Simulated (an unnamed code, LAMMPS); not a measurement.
# Glassy Na2Si4O9 (90 atoms): a short ab initio trajectory, part 2 of 3

Wanted: a short trajectory of glassy Na2Si4O9 (90 atoms) with its pair distributions.

unnamed code; Kohn-Sham DFT, PBE, PAW (set soft_2), plane waves.

The cell: 12 Na, 54 O and 24 Si. The quench rate of 10 K/ps is many orders above laboratory rates. The network of bonds at the start is that of the classical potential that made the cell. The Brillouin zone is sampled at Γ only, in a cell whose shortest periodic width is 11 Å.

So far. Step 3 (Single point at the start): The r.m.s. force component of 1.3 eV/Å and the pressure of 4.9 GPa set the starting point.

### Step 4. Dynamics started at 300 K

A Langevin thermostat couples each atom to a heat bath, at the price of damped dynamics. The time step is 1.0 fs.

The input, input.yaml:

```yaml
crystal:
  lattice:
    - [10.8166, 0.0, 0.0]
    - [0.0, 10.8166, 0.0]
    - [0.0, 0.0, 10.8166]
  atoms:
    [... the 90 atom lines of step 3 ...]
kpoints:
  mp_grid: { grid: [1, 1, 1] }
hamiltonian:
  xc: pbe
scf:
  occupations: { method: gaussian, width: 0.025 }
output:
  forces: true
  stress: true
md:
  timestep: 1.0
  n_steps: 318
  ensemble: nvt_langevin
  temperature: 300
  initial_velocities: maxwell_boltzmann
  seed: 6012
```

The run is started by

```console
$ dft run input.yaml --threads 4 --pin off --max-ram 8192MiB --backend cpu --events-out ev --progress --plain --runs-dir out
```

Numbers of over 12 decimals in the logs are rounded to 6 here.

The log of the run:

```text
Warning: md: disabling space-group detection — thermal motion breaks the input geometry's symmetry, so no spatial operation reduces the k-mesh or symmetrises the density; time reversal is kept, so that k and −k are solved as one point where they differ and the mesh holds both, and exact exchange and, on two spinor components, a DFT+U term hold to it where the run has them: [...]
Warning: output.stress: scf.convergence.dr2_threshold = 9e-8 eV (the default of an md: trajectory) is looser than the 9e-9 eV advised for a printed stress (1e-10 eV for each atom of the cell: 90). What an SCF threshold leaves in a stress goes as its square root, and in the free energy as the threshold itself, and one threshold admits the most on a small cell: [...]
[...]
Crystal: 90 atoms, lattice volume = 1265.530 Å³
Basis set: ecut = 420 eV, 24837 PW (Γ), exchange–correlation on 150×150×150 points (8 copies of the dense FFT grid, shifted against one another)
Bands: 354, of which v1, the nominal top of the filled ones, is band 264 counted from 1 (263 counted from 0)
Symmetry: 1 space group operations
k-points: 1
[...]
SCF iter   1: F=—  HF=-63824.536981 eV  |F-HF|=—  |Δ(HF+E_count)|=         —  Δρ=3.08e-3  dr2=2.41e-1  ethr=1.77e-3  ⟨swp⟩=6.0  Hψ=1523  notcnv=0  defer=40
[...]
SCF iter  10: F=-63824.479083 eV  HF=-63824.479083 eV  |F-HF|=3.19e-9  |Δ(HF+E_count)|=   6.77e-8  Δρ=1.25e-6  dr2=1.88e-8  ethr=1.70e-11  ⟨swp⟩=4.0  Hψ=1036  notcnv=0
SCF 1 converged in 10 iterations: F = -63824.479083 eV  dr2 = 1.88e-8
[...]
md step     0: t =     0.00 fs  T =   296.7 K  F+E_penalty+E_count = -63824.47908316 eV  E_kin = 3.451242 eV  P_inst = 5.1939 GPa  (10 SCF iters)
[... from here on, the SCF cycles and remarks between the steps are left out ...]
md step     1: t =     1.00 fs  T =   305.7 K  F+E_penalty+E_count = -63824.53627888 eV  E_kin = 3.555947 eV  P_inst = 5.1502 GPa  (8 SCF iters)
md step     2: t =     2.00 fs  T =   320.2 K  F+E_penalty+E_count = -63824.69166728 eV  E_kin = 3.725238 eV  P_inst = 5.0297 GPa  (8 SCF iters)
md step     3: t =     3.00 fs  T =   343.7 K  F+E_penalty+E_count = -63824.93742063 eV  E_kin = 3.998956 eV  P_inst = 4.8410 GPa  (8 SCF iters)
md step     4: t =     4.00 fs  T =   377.7 K  F+E_penalty+E_count = -63825.23550921 eV  E_kin = 4.393611 eV  P_inst = 4.6040 GPa  (8 SCF iters)
md step     5: t =     5.00 fs  T =   406.7 K  F+E_penalty+E_count = -63825.55040776 eV  E_kin = 4.731809 eV  P_inst = 4.3246 GPa  (6 SCF iters)
md step     6: t =     6.00 fs  T =   422.1 K  F+E_penalty+E_count = -63825.85156538 eV  E_kin = 4.910035 eV  P_inst = 4.0122 GPa  (6 SCF iters)
md step     7: t =     7.00 fs  T =   436.7 K  F+E_penalty+E_count = -63826.11204366 eV  E_kin = 5.080038 eV  P_inst = 3.6897 GPa  (6 SCF iters)
md step     8: t =     8.00 fs  T =   452.3 K  F+E_penalty+E_count = -63826.31757406 eV  E_kin = 5.261731 eV  P_inst = 3.3681 GPa  (6 SCF iters)
md step     9: t =     9.00 fs  T =   450.9 K  F+E_penalty+E_count = -63826.46132080 eV  E_kin = 5.244938 eV  P_inst = 3.0358 GPa  (6 SCF iters)
md step    10: t =    10.00 fs  T =   457.3 K  F+E_penalty+E_count = -63826.54245427 eV  E_kin = 5.320522 eV  P_inst = 2.7177 GPa  (8 SCF iters)
md step    11: t =    11.00 fs  T =   443.3 K  F+E_penalty+E_count = -63826.56949649 eV  E_kin = 5.157379 eV  P_inst = 2.3862 GPa  (6 SCF iters)
md step    12: t =    12.00 fs  T =   443.5 K  F+E_penalty+E_count = -63826.55972202 eV  E_kin = 5.159819 eV  P_inst = 2.0794 GPa  (6 SCF iters)
md step    13: t =    13.00 fs  T =   435.3 K  F+E_penalty+E_count = -63826.52363962 eV  E_kin = 5.064390 eV  P_inst = 1.7748 GPa  (6 SCF iters)
md step    14: t =    14.00 fs  T =   435.5 K  F+E_penalty+E_count = -63826.48442113 eV  E_kin = 5.065839 eV  P_inst = 1.4797 GPa  (6 SCF iters)
md step    15: t =    15.00 fs  T =   422.6 K  F+E_penalty+E_count = -63826.46185862 eV  E_kin = 4.915815 eV  P_inst = 1.1720 GPa  (6 SCF iters)
md step    16: t =    16.00 fs  T =   412.5 K  F+E_penalty+E_count = -63826.45710135 eV  E_kin = 4.798226 eV  P_inst = 0.8731 GPa  (6 SCF iters)
md step    17: t =    17.00 fs  T =   416.0 K  F+E_penalty+E_count = -63826.47043189 eV  E_kin = 4.839722 eV  P_inst = 0.5942 GPa  (6 SCF iters)
md step    18: t =    18.00 fs  T =   416.7 K  F+E_penalty+E_count = -63826.50242233 eV  E_kin = 4.847256 eV  P_inst = 0.3135 GPa  (6 SCF iters)
md step    19: t =    19.00 fs  T =   416.5 K  F+E_penalty+E_count = -63826.55321423 eV  E_kin = 4.845535 eV  P_inst = 0.0344 GPa  (6 SCF iters)
md step    20: t =    20.00 fs  T =   423.5 K  F+E_penalty+E_count = -63826.60658630 eV  E_kin = 4.927049 eV  P_inst = -0.2216 GPa  (8 SCF iters)
md step    21: t =    21.00 fs  T =   419.8 K  F+E_penalty+E_count = -63826.64695951 eV  E_kin = 4.883162 eV  P_inst = -0.4690 GPa  (6 SCF iters)
md step    22: t =    22.00 fs  T =   415.5 K  F+E_penalty+E_count = -63826.67650399 eV  E_kin = 4.833211 eV  P_inst = -0.6948 GPa  (6 SCF iters)
md step    23: t =    23.00 fs  T =   410.7 K  F+E_penalty+E_count = -63826.68914142 eV  E_kin = 4.777912 eV  P_inst = -0.8982 GPa  (6 SCF iters)
[...]
md step   311: t =   311.00 fs  T =   310.5 K  F+E_penalty+E_count = -63828.59277776 eV  E_kin = 3.611718 eV  P_inst = 2.1057 GPa  (6 SCF iters)
md step   312: t =   312.00 fs  T =   307.5 K  F+E_penalty+E_count = -63828.57749365 eV  E_kin = 3.577253 eV  P_inst = 2.1064 GPa  (6 SCF iters)
md step   313: t =   313.00 fs  T =   293.5 K  F+E_penalty+E_count = -63828.61054879 eV  E_kin = 3.414918 eV  P_inst = 2.0667 GPa  (6 SCF iters)
md step   314: t =   314.00 fs  T =   304.5 K  F+E_penalty+E_count = -63828.69376522 eV  E_kin = 3.541955 eV  P_inst = 2.0205 GPa  (6 SCF iters)
md step   315: t =   315.00 fs  T =   305.6 K  F+E_penalty+E_count = -63828.81085213 eV  E_kin = 3.554647 eV  P_inst = 1.9395 GPa  (6 SCF iters)
md step   316: t =   316.00 fs  T =   307.7 K  F+E_penalty+E_count = -63828.94212163 eV  E_kin = 3.579297 eV  P_inst = 1.8410 GPa  (6 SCF iters)
md step   317: t =   317.00 fs  T =   323.2 K  F+E_penalty+E_count = -63829.07079388 eV  E_kin = 3.759719 eV  P_inst = 1.7462 GPa  (6 SCF iters)
md step   318: t =   318.00 fs  T =   329.6 K  F+E_penalty+E_count = -63829.17115881 eV  E_kin = 3.833842 eV  P_inst = 1.6439 GPa  (8 SCF iters)
SCF converged after 8 iterations
Free energy (F): -63829.171159 eV
[...]
Internal energy: -63829.171159 eV  (E = F + TS)
E sigma→0 (E₀):  -63829.171159 eV
Fermi energy:    5.193552 eV
[...]
--- Forces (eV/Å), atoms counted from 1 ---
  atom   1  Na    -0.03596350     0.15947059     0.72168647
  atom   2  Na    -0.27248599     0.11438982    -0.07505620
  atom   3  Na     0.35031592    -0.14365888    -0.16174732
  atom   4  Na     0.35617927     0.37611101    -0.07279070
  atom   5  Na    -0.19213804     0.29227261    -0.00947686
  atom   6  Na     0.17195736    -0.03412385    -0.00059644
  atom   7  Na    -0.87570329    -0.51913584    -0.24460169
  atom   8  Na    -0.52079461    -0.91097578    -0.02060325
  atom   9  Na     0.03762465     0.03238388    -0.06483039
  atom  10  Na    -0.00459864    -0.11349237     0.04582729
  atom  11  Na    -0.40044313    -0.02642522    -0.62743840
  atom  12  Na    -0.01728255     0.18578688    -0.04928752
  atom  13  O     -0.48452217    -1.39569470    -0.41633304
  atom  14  O     -0.29768796    -0.20466712    -0.45070217
[...]
atom  89  Si     0.78283803     0.10414960     1.13482985
  atom  90  Si     1.34528686     0.31434950     0.52493535
  max |Σ_I F_I| component: 6.01e-5 eV/Å
--- Stress (GPa, compression-positive) ---
        2.021776       2.246717       0.244871
        2.246718      -1.805286      -0.952491
        0.244870      -0.952491       3.744412
  P = ⅓ Tr σ = 1.3203 GPa (13.203 kbar)
--- MD trajectory: 318 steps, t = 0.0 → 318.0 fs ---
  final state: T = 329.6 K   F+E_penalty+E_count = -63829.17115881 eV   E_kin = 3.833842 eV
```

It took 38 min on 4 threads of Arm Neoverse V2, shared host; peak memory 1.6 GiB.

The program notes that the SCF threshold is loose for the stress and it switched symmetry off.

The trajectory, sampled:

```tsv
time (fs)	T (K)	potential (meV/atom)
0.0	297	0.0
21.0	420	-24.1
42.0	449	-29.3
64.0	401	-30.0
85.0	381	-32.9
106.0	379	-35.0
127.0	382	-36.5
148.0	441	-41.0
170.0	367	-40.8
191.0	364	-40.0
212.0	379	-42.8
233.0	372	-43.2
254.0	317	-40.2
276.0	335	-44.0
297.0	321	-44.2
318.0	330	-52.1
```

Mean square displacement from the first frame to the last: Na 0.50 Å², O 0.20 Å², Si 0.084 Å².

Mean square displacement against time lag:

```tsv
time lag (fs)	Na (Å²)	O (Å²)	Si (Å²)
1.0	4.2e-5	5.7e-5	3.4e-5
7.0	0.00202	0.00261	0.00153
14.0	0.00787	0.00891	0.00503
20.0	0.0156	0.0153	0.00811
27.0	0.0273	0.0230	0.0109
33.0	0.0392	0.0297	0.0128
40.0	0.0545	0.0377	0.0149
47.0	0.0710	0.0449	0.0169
53.0	0.0857	0.0501	0.0187
60.0	0.103	0.0554	0.0212
66.0	0.119	0.0600	0.0236
73.0	0.137	0.0658	0.0266
80.0	0.156	0.0719	0.0292
86.0	0.172	0.0772	0.0310
93.0	0.190	0.0838	0.0332
99.0	0.206	0.0897	0.0354
106.0	0.225	0.0966	0.0380
112.0	0.240	0.102	0.0401
119.0	0.258	0.109	0.0422
126.0	0.276	0.115	0.0439
132.0	0.290	0.120	0.0453
139.0	0.307	0.126	0.0466
145.0	0.322	0.131	0.0475
152.0	0.338	0.136	0.0486
159.0	0.354	0.141	0.0501
```

Over the second half of 318 fs the temperature averages 347 K with swings of 24 K r.m.s. From first frame to last Na has the largest mean square displacement, 0.50 Å² at the end; the farthest move is 1.40 Å. The mean temperature of 347 K lies well off the 300 K of the input, so the thermostat hasn't yet brought the run to equilibrium. The count of bonds goes from 155 in the first frame to 154 in the last, by one set of cutoffs: 14 pairs passed out of them and 13 came within. The run spans 0.32 ps, too short for its means to be equilibrium values.

### Step 5. Structure statistics late in the run

The g(r) is a mean over the second half; what follows it is taken at the last frame.

Bonds before and after, by the cutoffs listed below:

```tsv
pair	bonds before	bonds after	mean before (Å)	mean after (Å)	spread before (Å)	spread after (Å)
O-Si	96	96	1.620	1.639	0.052	0.046
O-Na	59	58	2.556	2.503	0.294	0.288
```

Density 2.38 g/cm³, 14.06 Å³ an atom.

Mean of 14 frames. Pair distribution functions g(r), in bins of 0.2 Å:

```tsv
r (Å)	total	O-O	O-Si	O-Na	Si-Si	Si-Na	Na-Na
1.50	0.92	0.00	2.88	0.00	0.00	0.00	0.00
1.70	3.48	0.00	10.89	0.00	0.00	0.00	0.00
1.90	0.03	0.00	0.11	0.00	0.00	0.00	0.00
2.10	0.17	0.00	0.00	1.04	0.00	0.00	0.00
2.30	0.41	0.01	0.00	2.55	0.00	0.00	0.00
2.50	0.97	1.88	0.00	1.85	0.00	0.00	0.00
2.70	1.81	4.46	0.00	1.23	0.02	0.16	0.07
2.90	0.72	1.02	0.08	0.76	1.45	0.94	1.80
3.10	0.85	0.53	0.24	0.57	4.33	1.94	2.35
3.30	0.87	0.54	0.61	0.94	1.77	2.23	2.68
3.50	0.80	0.58	0.89	0.70	0.02	2.18	1.89
3.70	0.95	0.68	1.36	0.82	0.07	1.74	0.56
3.90	1.14	0.81	1.77	0.97	0.43	1.01	1.11
4.10	1.32	0.73	2.22	1.16	0.83	1.17	1.30
4.30	1.05	0.92	1.31	1.18	0.71	0.72	0.81
4.50	0.90	0.92	0.77	1.24	1.23	0.52	0.15
4.70	0.99	1.21	0.75	1.26	0.86	0.60	0.48
4.90	1.12	1.48	0.73	1.11	1.28	1.00	0.63
5.10	1.08	1.35	0.79	0.97	1.45	1.11	0.60
5.30	0.97	1.17	0.76	0.96	1.19	0.84	0.44
```

Bonds by pair of elements; cutoffs follow the first minimum of g(r), held within bounds set by covalent radii, and pairs that aren't listed don't count as bonded:

```tsv
pair A-B	cutoff (Å)	bonds	mean length (Å)	spread (Å)	shortest (Å)	B about A	A about B
O-Si	2.16	96	1.64	0.046	1.53	1.78	4
O-Na	3.08	58	2.50	0.288	2.07	1.07	4.83
```

How many atoms have how many bonded neighbours:

```tsv
element	mean	2	3	4	5	6	7
Na	4.83	0	1	5	3	1	2
O	2.85	19	25	9	1	0	0
Si	4	0	0	24	0	0	0
```

Bond angles (no mean is given where the spread exceeds 20°):

```tsv
angle	count	mean (°)	spread (°)
O-Si-O	144	109	6.3
O-Na-O	120	-	-
Na-O-Si	84	107	19.3
Si-O-Si	42	145	14.5
Na-O-Na	32	-	-
```

Oxygen atoms by the number of network formers (Si, P, Ge, B, Al, As, Ga) bound to them:

```tsv
network formers bound to O	O atoms	per cent
0	0	0
1	12	22.2
2	42	77.8
```

Network units: each former by its oxygen neighbours and how many of them bridge to another former:

```tsv
former	O neighbours	bridging O	atoms
Si	4	2	1
Si	4	3	10
Si	4	4	13
```

Bond length by coordination (bonds to H left out):

```tsv
element	coordination	atoms	mean bond length (Å)
Na	3	1	2.31
Na	4	5	2.41
Na	5	3	2.56
Na	6	1	2.63
Na	7	2	2.57
O	2	19	1.64
O	3	25	2.02
O	4	9	2.15
O	5	1	2.31
```

Rings of the network by King's shortest-path rule, up to 12 atoms, one path for each pair of neighbours; H, halogens, alkali and alkaline-earth atoms are left out, and the last column divides by all other atoms, bonded or not:

```tsv
ring size (atoms)	rings	per network atom
8	4	0.051
10	4	0.051
12	5	0.064
```

For some of the pairs, g(r) has its first main peak near 2.6 Å (O-O), 1.6 Å (O-Si), 2.3 Å (O-Na), 3.1 Å (Si-Si) and 3.4 Å (Si-Na). With the cutoffs above, 42 % of Na atoms have 4, 46 % of O atoms have 3 and all Si atoms have 4 bonded neighbours. The O-Si-O angle averages 109° with a spread of 6°. 78 % of the oxygens bridge two formers (Si) and 22 % are non-bridging. The commonest Si unit has 4 oxygens, 4 of them shared with other formers (13 of 24 atoms). Rings of 12 atoms are the most common (38 % of those counted); sizes run from 8 to 12, where the search stops.

(Continued in part 3 of 3.)

[Logs are printed without paths, hosts, clocks, repeated set-up lines and the standing remarks that a program may print on its own settings, such as how far it seeks lower states.]

[Hosts, paths, dates, database ids (printed as entryN), source tags and the programs' standing remarks are cut or masked in the printed files.]
